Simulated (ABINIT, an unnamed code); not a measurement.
AlGaP2 (zincblende [001] superlattice) (P-4m2), treated twice.

The structure was built from a prototype and need not be the compound's stable phase.

It takes space group P-4m2 (No. 115, tetragonal). The conventional cell has a = 3.832 Å, b = 3.832 Å, c = 5.405 Å, α = 90.00°, β = 90.00°, γ = 90.00°. Nearest to Ga lie 4 P at 2.34 Å. Nearest to P lie 2 Ga at 2.34 Å and 2 Al at 2.35 Å. Nearest to Al lie 4 P at 2.35 Å. It derives from GaP. Farther neighbours are not listed.

```cif
data_structure
_symmetry_space_group_name_H-M 'P 1'
_symmetry_Int_Tables_number 1
_cell_length_a 3.8318
_cell_length_b 3.8318
_cell_length_c 5.4048
_cell_angle_alpha 90.000
_cell_angle_beta 90.000
_cell_angle_gamma 90.000
_cell_volume 79.36
loop_
_atom_site_label
_atom_site_type_symbol
_atom_site_fract_x
_atom_site_fract_y
_atom_site_fract_z
_atom_site_occupancy
Ga1 Ga 0.00000 0.00000 0.12500 1
P2 P 0.50000 0.00000 0.37424 1
Al3 Al 0.50000 0.50000 0.62500 1
P4 P 0.00000 0.50000 0.87574 1
```

The structure was relaxed with LDA. The structure type comes from a generator and need not be one that this composition takes. The runs that relaxed it are not among those shown.

The first (ABINIT, G0W0 on LDA, norm-conserving files, 4×4×4 mesh, 128 bands, screening to 176.9 eV, Godby-Needs plasmon pole) moved the gap on the mesh from 1.44 eV to 2.27 eV.

Q: What gap does the second give (unnamed code, G0W0 on LDA, norm-conserving files, 4×4×4 mesh, 128 bands, screening to 176.87 eV, contour deformation)?

2.28 eV, that is +0.01 eV from the first. These two treatments agree here; that need not hold for other pole counts or grids.

In the G0W0 run levels were corrected at 2 k points alone, so a gap called «on the mesh» is the least over those, and an edge elsewhere would be missed.

The 4×4×4 mesh is coarse for this cell (its supercell is 15 Å along the shortest edge). The RPA ε∞ on it, from the LDA start, is 10.08 and 12.01; such meshes misread the long-range screening, most where the gap is narrow.

Measured cost of this study's runs, whether or not they are used above (LDA, AlGaP2, 4 atoms), on shared hosts:

| program | run | k-mesh | cutoff | bands | empty bands | screening cutoff | frequencies | hardware | wall time |
| --- | --- | --- | --- | --- | --- | --- | --- | --- | --- |
| unnamed code | G0W0 | 4×4×4 | 1224.5 eV | – | 111 | 176.9 eV | contour deformation | 4 threads of Arm Neoverse V1 | 1.7 min |

Each time is that of one step. Some steps read the files of earlier runs, which need not all be listed here.

[Paths, hosts, dates, memory and timing lines, banners, echoed tables and standing remarks are left out of the program output.]

[Logs are printed without paths, hosts, clocks, repeated set-up lines and the standing remarks that a program may print on its own settings, such as how far it seeks lower states.]

[Runs of the session that timed out or met a known fault of the program may be left out.]

[Hosts, paths, dates, database ids (printed as entryN), source tags and the programs' standing remarks are cut or masked in the printed files.]

[G0W0 gaps are taken among the corrected bands and points alone; a level outside them can change the order at an edge.]

[Where the unnamed code stands beside ABINIT at settings called matched, ABINIT's density can come from a denser mesh and the files from another edition; pairs whose starting gaps differed by over 0.03 eV were left out, so agreement reads better than it is.]
